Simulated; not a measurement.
Records of electronic-structure calculations.

**How cost and error scale: wurtzite SiC, size series (36 atoms) repeated**

The structure is hexagonal, space group P6_3mc (No. 186). Conventional cell: a = 3.076 Å, b = 3.076 Å, c = 5.048 Å, α = 90.00°, β = 90.00°, γ = 120.00°. Nearest to Si lie 4 C at 1.88 to 1.89 Å. Nearest to C lie 4 Si at 1.88 to 1.89 Å. wurtzite SiC (a = 3.076 A, c = 5.048 A), 3 x 3 x 1 conventional cells; ideal positions. Farther neighbours are not listed.

```yaml
method: Kohn-Sham DFT, PBE, PAW (set soft_2), plane waves (and 1 further level or step)
program: unnamed code
settings_of_one_run: cutoff 420 eV, 3×3×5 k-mesh, Fermi-Dirac occupations, smearing width 0.05 eV, threads 8, outputs asked (dos, eigenvalues, forces, populations, stress), repeats 1×1×1, PAW set soft 2
cost: 5 runs, 5.7 min in all on 8 threads of Arm Neoverse V2, shared host (the runs of this entry)
notes: The program’s warnings: structure snapped to symmetry. The highest filled and lowest empty levels differ by 2.25 eV (on the run’s k-points); a semilocal functional tends to put such gaps too low.
free_energy_per_atom: -443.5754 eV/atom
density: 3.219 g/cm³
pressure: 3.413 GPa
r_m_s_force_component: 0.04293 eV/Å
spacing_of_highest_filled_and_lowest_empty_level: 2.25 eV
wall_time_of_the_5_dft_runs: 5.7 min
```

Repeating the cell at Γ samples more k-points: in plane waves the energy difference from the dense mesh goes from 26.4 meV/atom at 36 atoms to 4.25 at 432, and the force difference from 336 to 2.7 meV/Å; the gap goes from 2.18 to 2.24 eV. At equal size the support functions lie 1.8 to 2.0 meV/atom below plane waves, likely because their grid holds more waves than 420 eV; no run tests this.

[Logs are printed without paths, hosts, clocks, repeated set-up lines and the standing remarks that a program may print on its own settings, such as how far it seeks lower states.]

[Hosts, paths, dates, database ids (printed as entryN), source tags and the programs' standing remarks are cut or masked in the printed files.]
